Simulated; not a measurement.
## NbGe2N4 bilayer (AA') in a perpendicular field

Aim: how the NbGe2N4 bilayer (AA') screens a field along its normal, and what the field does to its bands. A positive field points along +c.

Main program and level: unnamed code; plane-wave DFT, LDA, built-in PAW.

**1. The structure**

The cell holds 14 atoms: 8 N, 4 Ge and 2 Nb. Cell: a = 3.020 Å, b = 3.020 Å, c = 67.151 Å, α = 90.0°, β = 90.0°, γ = 120.0°. Regions: layer 1: NbGe2N4, 7 atoms (4 N, 2 Ge and 1 Nb); layer 2: NbGe2N4, 7 atoms (4 N, 2 Ge and 1 Nb). Vacuum lies along c.

Coordinates:

```xyz
14
Lattice="3.0200 0.0000 0.0000 -1.5100 2.6154 0.0000 0.0000 0.0000 67.1514" Properties=species:S:1:pos:R:3
N     0.0000    0.0000   24.5500
Ge    0.0000    1.7436   25.1378
N     0.0000    1.7436   26.9778
Nb    0.0000    0.0000   28.2628
N     0.0000    1.7436   29.5479
Ge    0.0000    1.7436   31.3879
N     0.0000    0.0000   31.9757
N     0.0000    1.7436   35.1757
Ge    0.0000    0.0000   35.7634
N     0.0000    0.0000   37.6034
Nb    0.0000    1.7436   38.8885
N     0.0000    0.0000   40.1736
Ge    0.0000    0.0000   42.0136
N     0.0000    1.7436   42.6014
```

**2. Relaxation**

The starting cell is a guess, so the in-plane lattice and the atoms are relaxed first, with the slab cut off from its images along the normal.

Contents of input.yaml:

```yaml
crystal:
  lattice:
    - [3.02, 0.0, 0.0]
    - [-1.51, 2.6153967194, 0.0]
    - [0.0, 0.0, 67.1513641405]
  atoms:
    - { symbol: "N", position: [0.0, 0.0, 0.3655919774] }
    - { symbol: Ge, position: [0.3333333333, 0.6666666667, 0.3743448021] }
    - { symbol: "N", position: [0.3333333333, 0.6666666667, 0.4017455858] }
    - { symbol: Nb, position: [0.0, 0.0, 0.4208826045], spin: 1.0 }
    - { symbol: "N", position: [0.3333333333, 0.6666666667, 0.4400196232] }
    - { symbol: Ge, position: [0.3333333333, 0.6666666667, 0.4674204068] }
    - { symbol: "N", position: [0.0, 0.0, 0.4761732316] }
    - { symbol: "N", position: [0.3333333333, 0.6666666667, 0.5238267684] }
    - { symbol: Ge, position: [0.0, 0.0, 0.5325795932] }
    - { symbol: "N", position: [0.0, 0.0, 0.5599803768] }
    - { symbol: Nb, position: [0.3333333333, 0.6666666667, 0.5791173955], spin: -1.0 }
    - { symbol: "N", position: [0.0, 0.0, 0.5982544142] }
    - { symbol: Ge, position: [0.0, 0.0, 0.6256551979] }
    - { symbol: "N", position: [0.3333333333, 0.6666666667, 0.6344080226] }
  periodic: [true, true, false]
magnetization:
  spin_polarized: true
kpoints:
  mp_grid: { grid: [12, 12, 1] }
hamiltonian:
  xc: lda
scf:
  occupations: { method: fermi_dirac, width: 0.05 }
  convergence: { dr2_threshold: 1.0e-09 }
relax:
  f_tol: 0.004
  max_steps: 90
  cell: {}
output:
  write_potential: true
  write_density: true
  volumetric_format: npy
```

Started as:

```
dft run input.yaml --threads 4 --pin off --max-ram 12288MiB --backend cpu --events-out ev --progress --plain --runs-dir out
```

Numbers of over 12 decimals in the logs are rounded to 6 here.

What it wrote:

```text
Warning: relax.cell: scf.convergence.dr2_threshold = 1e-9 eV is looser than the 1.77918072107e-10 eV advised for a relaxation that steers and ends on the stress (1e-10 eV for each atom of the cell: 14, times the square of relax.cell.stress_2d_tol = 0.05 N/m over 28.1 Å (the atoms' height at the walk's start and 5 Å past either face), 1.782e-2 GPa, over a crystal's default 0.05). What an SCF threshold leaves in a stress goes as its square root, and in the free energy as the threshold itself, and one threshold admits the most on a small cell: [figures from the program's tests cut] Set scf.convergence.dr2_threshold to 1.77918072107e-10 eV or tighter. [rest of the remark cut]
Engine: dft, aarch64-unknown-linux-gnu
Pseudopotentials: kind: paw
Pseudopotential: N, paw, valence charge 5, recommended cutoff 420 eV (normal), N.paw
Pseudopotential: Ge, paw, valence charge 14, recommended cutoff 420 eV (normal), Ge.paw
Pseudopotential: Nb, paw, valence charge 13, recommended cutoff 420 eV (normal), Nb.paw
Functional definition: SPW92
  exchange = slater_x
  correlation = pw_c
Crystal: 14 atoms, lattice volume = 530.395 Å³
Basis set: ecut = 420 eV, 10197 PW (Γ)
Bands: 76, of which v1, the nominal top of the filled ones, is band 61 counted from 1 (60 counted from 0)
Symmetry: 6 space group operations
Space group: P3m1 (ITA 156), of the structure as read, at distance tolerance 8.1e-5 Å
Magnetic group: BNS 164.87 (UNI 1317), of the structure as read, at distance tolerance 8.1e-5 Å
k-points: 19 of 144 (time reversal used)
Non-local potential: N, projectors of the file, l = 0: 2, l = 1: 2, l = 2: 1
Non-local potential: Ge, projectors of the file, l = 0: 2, l = 1: 2, l = 2: 3, l = 3: 1
Non-local potential: Nb, projectors of the file, l = 0: 3, l = 1: 2, l = 2: 2, l = 3: 1
PAW form: soft (Blöchl's): semilocal exchange-correlation on the pseudo side does not see the compensation charge
PAW frozen core: N, regenerated for the run's functional, and the local potential with it (the file was generated under x = pbe(κ = 0.804, μ = 0.219515), c = pbe(β = 0.066725))
PAW frozen core: Ge, regenerated for the run's functional, and the local potential with it (the file was generated under x = pbe(κ = 0.804, μ = 0.219515), c = pbe(β = 0.066725))
PAW frozen core: Nb, regenerated for the run's functional, and the local potential with it (the file was generated under x = pbe(κ = 0.804, μ = 0.219515), c = pbe(β = 0.066725))
PAW one-centre angular grid: N, 110 points (default); XC on 64 Gauss nodes
PAW one-centre angular grid: Ge, 590 points (default); XC on 64 Gauss nodes
PAW one-centre angular grid: Nb, 590 points (default); XC on 64 Gauss nodes
Initial density: superposition of atomic densities (neutral atoms: chi_scale 0, normalization atom)
Starting moments: Σ|m| = 2 μB on 2 of 14 sites
Starting magnetic order: antiferromagnet; an inversion exchanges its spin sublattices: spin-degenerate at every k-point
Initial wavefunctions: pseudopotential atomic-orbital guess
Functional: x = slater, c = lda
SCF iter   1: F=—  HF=-28759.420355 eV  |F-HF|=—  |Δ(HF+E_count)|=         —  Δρ=4.82e-2 (↑4.82e-2 ↓4.82e-2)  dr2=5.82e1  dr2_m=7.48e-2  M=-0.000 μB ∫|m|=1.737 μB  β_m=0.30  ethr=3.10e-3  ⟨swp⟩=10.5  Hψ=17053  notcnv=0  defer=174
Mixer restart at iter 1: flushing history
preconditioner: auto → LDOS  [metal: Δε(μ)=0.062 eV  Ē_g=19.383 eV  σ=0.050 eV  W_gap=0.30  n_scr=44 (ndim 8)  ℏωp=17.5 eV  f_vac=0.681  D(μ)=3.77/eV (n_scr^D=24)]
spin=Collinear: LDOS preconditioning applied to the charge; magnetization (m = ρ↑ − ρ↓) channel mixes plain (no charge-response kernel on spin).
SCF iter   2: F=—  HF=-28746.952912 eV  |F-HF|=—  |Δ(HF+E_count)|=    1.25e1  Δρ=2.07e-2 (↑2.06e-2 ↓2.07e-2)  dr2=1.07e1  dr2_m=3.44e-2  M=-0.000 μB ∫|m|=1.606 μB  β_m=0.39  ethr=3.10e-3  ⟨swp⟩=4.8  Hψ=7885  notcnv=0  defer=354
SCF iter   3: F=—  HF=-28744.937586 eV  |F-HF|=—  |Δ(HF+E_count)|=    2.02e0  Δρ=7.75e-3 (↑7.75e-3 ↓7.73e-3)  dr2=8.05e-1  dr2_m=1.10e-2  M=0.000 μB ∫|m|=1.407 μB  β_m=0.54  ethr=3.10e-3  ⟨swp⟩=3.7  Hψ=5893  notcnv=0  defer=336
SCF iter   4: F=—  HF=-28744.904972 eV  |F-HF|=—  |Δ(HF+E_count)|=   3.26e-2  Δρ=2.22e-3 (↑2.22e-3 ↓2.22e-3)  dr2=7.12e-2  dr2_m=3.81e-3  M=-0.000 μB ∫|m|=1.235 μB  β_m=0.62  ethr=6.60e-4  ⟨swp⟩=3.5  Hψ=5844  notcnv=0  defer=336
SCF iter   5: F=—  HF=-28744.927780 eV  |F-HF|=—  |Δ(HF+E_count)|=         —  Δρ=1.71e-3 (↑1.71e-3 ↓1.71e-3)  dr2=6.09e-3  dr2_m=1.25e-2  M=0.000 μB ∫|m|=0.891 μB  β_m=0.62  ethr=5.84e-5  ⟨swp⟩=3.4  Hψ=6390  notcnv=0  defer=336
SCF iter   6: F=—  HF=-28744.929234 eV  |F-HF|=—  |Δ(HF+E_count)|=   1.45e-3  Δρ=1.18e-3 (↑1.18e-3 ↓1.18e-3)  dr2=1.63e-3  dr2_m=6.16e-3  M=0.001 μB ∫|m|=0.762 μB  β_m=0.65  ethr=4.99e-6  ⟨swp⟩=3.7  Hψ=6613  notcnv=0  defer=336
SCF iter   7: F=—  HF=-28744.933667 eV  |F-HF|=—  |Δ(HF+E_count)|=   4.43e-3  Δρ=6.55e-4 (↑6.44e-4 ↓6.55e-4)  dr2=3.11e-4  dr2_m=1.98e-3  M=-0.000 μB ∫|m|=0.494 μB  β_m=0.75  ethr=1.33e-6  ⟨swp⟩=3.3  Hψ=6683  notcnv=0  defer=336
SCF iter   8: F=—  HF=-28744.935397 eV  |F-HF|=—  |Δ(HF+E_count)|=   1.73e-3  Δρ=3.73e-4 (↑3.67e-4 ↓3.73e-4)  dr2=2.10e-4  dr2_m=5.91e-4  M=-0.000 μB ∫|m|=0.271 μB  β_m=0.87  ethr=2.55e-7  ⟨swp⟩=4.7  Hψ=7844  notcnv=0  defer=328
SCF iter   9: F=—  HF=-28744.936405 eV  |F-HF|=—  |Δ(HF+E_count)|=   1.01e-3  Δρ=1.50e-4 (↑1.50e-4 ↓1.46e-4)  dr2=1.54e-4  dr2_m=5.86e-5  M=-0.000 μB ∫|m|=0.080 μB  β_m=0.94  ethr=1.72e-7  ⟨swp⟩=4.1  Hψ=6753  notcnv=0  defer=328
SCF iter  10: F=—  HF=-28744.936580 eV  |F-HF|=—  |Δ(HF+E_count)|=   1.75e-4  Δρ=5.89e-5 (↑5.89e-5 ↓5.54e-5)  dr2=4.07e-5  dr2_m=3.49e-6  M=-0.000 μB ∫|m|=0.017 μB  β_m=0.92  ethr=1.26e-7  ⟨swp⟩=3.6  Hψ=6484  notcnv=0  defer=328
SCF iter  11: F=—  HF=-28744.936623 eV  |F-HF|=—  |Δ(HF+E_count)|=   4.31e-5  Δρ=1.98e-5 (↑1.96e-5 ↓1.98e-5)  dr2=5.65e-6  dr2_m=7.13e-7  M=-0.000 μB ∫|m|=0.005 μB  β_m=0.87  ethr=3.34e-8  ⟨swp⟩=3.4  Hψ=6633  notcnv=0  defer=328
SCF iter  12: F=—  HF=-28744.936625 eV  |F-HF|=—  |Δ(HF+E_count)|=   2.08e-6  Δρ=8.91e-6 (↑8.91e-6 ↓8.83e-6)  dr2=8.13e-7  dr2_m=2.08e-7  M=-0.000 μB ∫|m|=0.003 μB  β_m=0.87  ethr=4.63e-9  ⟨swp⟩=3.4  Hψ=6021  notcnv=0  defer=328
SCF iter  13: F=—  HF=-28744.936626 eV  |F-HF|=—  |Δ(HF+E_count)|=   7.44e-7  Δρ=4.23e-6 (↑4.23e-6 ↓4.15e-6)  dr2=2.02e-7  dr2_m=3.54e-8  M=-0.000 μB ∫|m|=0.002 μB  β_m=0.74  ethr=6.67e-10  ⟨swp⟩=3.3  Hψ=6576  notcnv=0  defer=328
[...]
iter 6 met the thresholds in force, and the SCF goes on: an eigenvalue changes by 0.09 meV, over its tolerance of 0.05 meV (output.eigenvalues, Limitations)
SCF iter   6: F=-28745.239718 eV  HF=-28745.239718 eV  |F-HF|=7.28e-12  |Δ(HF+E_count)|=   1.13e-8  Δρ=3.56e-8 (↑2.27e-8 ↓3.56e-8)  dr2=6.14e-11  dr2_m=2.84e-12  M=0.000 μB ∫|m|=0.474 μB  β_m=1.00  ethr=1.00e-12  ⟨swp⟩=7.8  Hψ=15720  notcnv=0
Mixer restart at iter 6: flushing history
SCF iter   7: F=-28745.239718 eV  HF=-28745.239718 eV  |F-HF|=5.94e-9  |Δ(HF+E_count)|=   1.08e-9  Δρ=8.93e-8 (↑5.62e-8 ↓8.93e-8)  dr2=6.71e-9  dr2_m=5.15e-12  M=0.000 μB ∫|m|=0.474 μB  β_m=1.00  ethr=1.00e-12  ⟨swp⟩=1.0  Hψ=2888  notcnv=0  κ⁻¹=1.0e0(r=1)
SCF iter   8: F=-28745.239718 eV  HF=-28745.239718 eV  |F-HF|=2.53e-9  |Δ(HF+E_count)|=  1.89e-10  Δρ=7.21e-8 (↑7.21e-8 ↓4.51e-8)  dr2=3.50e-9  dr2_m=6.84e-12  M=-0.000 μB ∫|m|=0.474 μB  β_m=1.00  ethr=1.00e-12  ⟨swp⟩=1.0  Hψ=2889  notcnv=0  κ⁻¹=6.0e-3(r=2)
SCF iter   9: F=-28745.239718 eV  HF=-28745.239718 eV  |F-HF|=8.08e-10  |Δ(HF+E_count)|=  4.26e-10  Δρ=3.24e-8 (↑2.79e-8 ↓3.24e-8)  dr2=2.48e-11  dr2_m=4.03e-12  M=0.000 μB ∫|m|=0.474 μB  β_m=1.00  ethr=1.00e-12  ⟨swp⟩=1.0  Hψ=2888  notcnv=0  κ⁻¹=4.8e-4(r=3)
SCF iter  10: F=-28745.239718 eV  HF=-28745.239718 eV  |F-HF|=3.42e-10  |Δ(HF+E_count)|=  1.86e-10  Δρ=2.40e-8 (↑1.87e-8 ↓2.40e-8)  dr2=9.30e-11  dr2_m=8.88e-13  M=0.000 μB ∫|m|=0.474 μB  ethr=1.00e-12  ⟨swp⟩=7.7  Hψ=15265  notcnv=0
SCF 12 converged in 10 iterations: F = -28745.239718 eV  dr2 = 9.30e-11
relax step  12: F+E_penalty+E_count = -28745.23971781 eV  Δ(F+E_penalty+E_count) = -8.954e-5 eV  max|allowed force component| = 3.358e-4 eV/Å  Δτ_max = 0.0000 Å  P = -0.002 N/m  Ω = 533.687 Å³  fix = [c, alpha, beta]  reactions: c -0.000 N/m  stress off target by 2.30e-3 N/m on what of the cell is left free  SCF on the basis re-selected at this cell (its energy is not comparable with the rows above)  (10 SCF iters)
basis re-selected at this cell: Δ(F+E_penalty+E_count) = -8.954e-5 eV, ΔP = +0.001 N/m vs the last step (what re-selecting the basis moved, of the pressure what is left beyond the Pulay correction that the steps carried, after the strain that the cell walked since its last selection, with what the two solves' SCF thresholds leave and, on support functions, any second-order correction that the steps lacked; it is no m [...]
WARN: The output density's exchange-correlation potential varies sharply where the density is thin. Do not read a vacuum level from v_tot or v_xc, or from such a field of the output density. On a cell that repeats whose density bears no net charge and no dipole along the vacuum's axis use v_es (v_loc + v_h of the components); under efield.dipole_correction with no amplitude use v_es + v_field, which holds any externa [...]
SCF converged after 10 iterations
an eigenvalue changed by more than its tolerance at an iteration that met the thresholds in force, so the SCF went on 2 times, its first undamped step at iteration 6: the last check found none over its tolerance
Magnetization: 0.0000 μB (61.0000 up, 61.0000 down)
Absolute magnetization: 0.4745 μB (∫|ρ↑−ρ↓|, with the PAW one-centre terms)
Spin contamination: 0.0940 ħ² per cell (⟨S²⟩ above its minimum at these occupations)
Per-site moments (μB) at R_I (Å): [(-0.00232063, 0.760661), (-0.000962061, 0.760661), (-0.00270196, 0.765247), (-0.095149, 0.876500), (-0.00271326, 0.765089), (-0.000942727, 0.759931), (-0.00206102, 0.759931), (0.00206103, 0.759931), (0.000942732, 0.759931), (0.00271328, 0.765089), (0.095149, 0.876500), (0.00270198, 0.765247), (0.000962067, 0.760661), (0.00232063, 0.760661)]
Free energy (F): -28745.239718 eV
Harris-Foulkes:  -28745.239718 eV  (|F-HF|=3.42e-10)
Internal energy: -28745.185118 eV  (E = F + TS)
E sigma→0 (E₀):  -28745.212418 eV
Entropy (-TS):   -0.054599 eV (-3.900 meV/atom)
Fermi energy:    -6.010491 eV
--- Per-component energies (eV) ---
  E_band       = -2802.863010
  E_kinetic    = 2293.315476
  E_local      = -1757332.700984  (includes V_loc(G=0)·N_el)
  E_nonlocal   = 2327.233696
  E_hartree    = 876442.368165
  E_xc         = -1126.814780
  E_vxc        = -1296.439327  (∫ρ·V_xc dr)
  E_paw        = -14657.106804  (= ΣΔE_a)
  E_vpaw       = -1679.013992  (= ΣTr[D̂ρ^β])
  E_aug_tail   = 0.001673  (compensation charges beyond the density's cutoff)
  E_ewald      = 863299.393393
  E_core_change = 9.125046  (= ΣΔE_core)
  E_smearing   = -0.054599  (= −TS)
  E_closure    = -0.000000  (closes the sum)
  Σ components = -28745.239718   (vs F -28745.239718, Δ=0.00e0)
--- Forces (eV/Å), atoms counted from 1 ---
  atom   1  N      0.00000000    -0.00000000    -0.00013016
  atom   2  Ge     0.00000000     0.00000000     0.00026717
  atom   3  N     -0.00000000    -0.00000000     0.00033431
  atom   4  Nb     0.00000000    -0.00000000    -0.00005502
  atom   5  N      0.00000000    -0.00000000    -0.00027395
  atom   6  Ge    -0.00000000     0.00000000    -0.00027053
  atom   7  N      0.00000000    -0.00000000     0.00018081
  atom   8  N      0.00000000     0.00000000    -0.00018003
  atom   9  Ge    -0.00000000    -0.00000000     0.00027035
  atom  10  N     -0.00000000     0.00000000     0.00027055
  atom  11  Nb     0.00000000     0.00000000     0.00005632
  atom  12  N      0.00000000     0.00000000    -0.00033583
  atom  13  Ge     0.00000000    -0.00000000    -0.00026463
  atom  14  N      0.00000000     0.00000000     0.00012973
  max |Σ_I F_I| component: 8.87e-7 eV/Å
--- 2D stress c σ (N/m, compression-positive) ---
       -0.002300      -0.000000       0.000000
       -0.000000      -0.002300      -0.000000
        0.000000      -0.000000      -0.000000
  P = ½ c Tr σ = -0.0023 N/m
--- Band table (eV; the first three rows and the last of 38) ---
  k-point 0 ↑: bands = [... 57 lower, -8.0658, -7.7923, -7.1408, -5.4981, -5.2594, -3.7352, -3.7303, -3.2905, ... 11 higher]
  k-point 1 ↑: bands = [... 57 lower, -8.1679, -7.5226, -7.0846, -5.2858, -5.1219, -3.5032, -3.4616, -3.4459, ... 11 higher]
  k-point 2 ↑: bands = [... 57 lower, -8.2857, -7.4906, -7.1922, -5.4693, -5.3436, -3.4814, -3.3116, -3.0727, ... 11 higher]
  k-point 18 ↓: bands = [... 57 lower, -7.9540, -7.2965, -7.2831, -5.6600, -5.5233, -3.6326, -3.4827, -1.7387, ... 11 higher]
  the weakly bound empty levels are not read free of the cell's end (no_gap_told)
--- Relaxed structure (10 steps of the walk, 10 accepted, 2 SCFs on fresh bases) ---
  F+E_penalty+E_count = -28745.23971781 eV   max|allowed force component| = 3.358e-4 eV/Å   (the final SCF, on the basis selected at the relaxed cell)
  cell:  # Å, volume = 533.6865 Å³
    - [3.029357, 0, 0]
    - [-1.514678, 2.623500, 0]
    - [0, 0, 67.1513641405]
  atoms:
    - { symbol: N, position: [1.729093979325985e-17, -3.700743415524917e-17, 0.371658] }
    - { symbol: Ge, position: [0.333333, 0.666667, 0.380359] }
    - { symbol: N, position: [0.333333, 0.666667, 0.407986] }
    - { symbol: Nb, position: [1.445791145379783e-17, -3.700743415524921e-17, 0.425955] }
    - { symbol: N, position: [0.333333, 0.666667, 0.443924] }
    - { symbol: Ge, position: [0.333333, 0.666667, 0.471545] }
    - { symbol: N, position: [1.1372644089106758e-17, -3.7007434155249195e-17, 0.480163] }
    - { symbol: N, position: [0.333333, 0.666667, 0.519837] }
    - { symbol: Ge, position: [-1.1756705834357257e-17, -3.700743415524868e-17, 0.528455] }
    - { symbol: N, position: [-1.1130135158784005e-17, -3.7007434155248653e-17, 0.556076] }
    - { symbol: Nb, position: [0.333333, 0.666667, 0.574045] }
    - { symbol: N, position: [-1.7787579664416466e-17, -3.7007434155248635e-17, 0.592014] }
    - { symbol: Ge, position: [-1.714472837231699e-17, -3.70074341552487e-17, 0.619641] }
    - { symbol: N, position: [0.333333, 0.666667, 0.628342] }
```

Wall time 15 min (4 threads of Arm Neoverse V1, shared host); peak memory 1.9 GiB.

Relaxation path:

```csv
step,energy less that of the first step (eV),largest force component (eV/Å),volume (Å³)
1,0.0000,1.7677,530.39
2,-0.1633,0.6377,537.16
3,-0.2784,0.1809,532.61
4,-0.2968,0.1387,532.29
5,-0.2976,0.0766,533.50
6,-0.2990,0.0326,533.85
7,-0.2994,0.0076,533.64
8,-0.2994,0.0044,533.62
9,-0.2994,0.0008,533.61
10*,-0.3031,0.0006,533.61
11,-0.3030,0.0004,533.69
12*,-0.3031,0.0003,533.69
```

Relaxation steps marked * repeat the geometry before them on a plane-wave basis chosen anew for their cell, so energy and pressure can jump there.

Forces are held to the 6 operations that the run works with; a distortion that breaks them can't arise in this run.

```csv
cell as run,before,after,change
a (Å),3.020,3.029,+0.3 %
b (Å),3.020,3.029,+0.3 %
```

The atoms that moved most (Å, along periodic axes as changes of fractional coordinates times the final cell, across vacuum about the mean position):

```csv
atom,dx,dy,dz,length
N12,0.000,0.000,-0.419,0.419
N3,0.000,0.000,0.419,0.419
N14,0.000,0.000,-0.407,0.407
N1,0.000,0.000,0.407,0.407
Ge13,0.000,0.000,-0.404,0.404
Ge2,0.000,0.000,0.404,0.404
Nb4,0.000,0.000,0.341,0.341
Nb11,0.000,0.000,-0.341,0.341
```

The relaxed structure:

```xyz
14
Lattice="3.0294 0.0000 0.0000 -1.5147 2.6235 0.0000 0.0000 0.0000 67.1514" Properties=species:S:1:pos:R:3
N     0.0000    0.0000   24.9573
Ge    0.0000    1.7490   25.5416
N     0.0000    1.7490   27.3968
Nb    0.0000    0.0000   28.6034
N     0.0000    1.7490   29.8101
Ge    0.0000    1.7490   31.6649
N     0.0000    0.0000   32.2436
N     0.0000    1.7490   34.9078
Ge    0.0000    0.0000   35.4865
N     0.0000    0.0000   37.3412
Nb    0.0000    1.7490   38.5479
N     0.0000    0.0000   39.7546
Ge    0.0000    0.0000   41.6097
N     0.0000    1.7490   42.1940
```

This step gave:

* energy at zero smearing: -28745.2124 eV

The lattice constant a goes from 3.020 to 3.029 Å.

(Part 1 of 4 ends here.)

[Logs are printed without paths, hosts, clocks, repeated set-up lines and the standing remarks that a program may print on its own settings, such as how far it seeks lower states.]

[Hosts, paths, dates, database ids (printed as entryN), source tags and the programs' standing remarks are cut or masked in the printed files.]

[Maps of the electrostatic potential energy from the program leave out the sawtooth potential of an applied field or a dipole correction, so their vacuum need not be flat; planar profiles and work functions include it.]
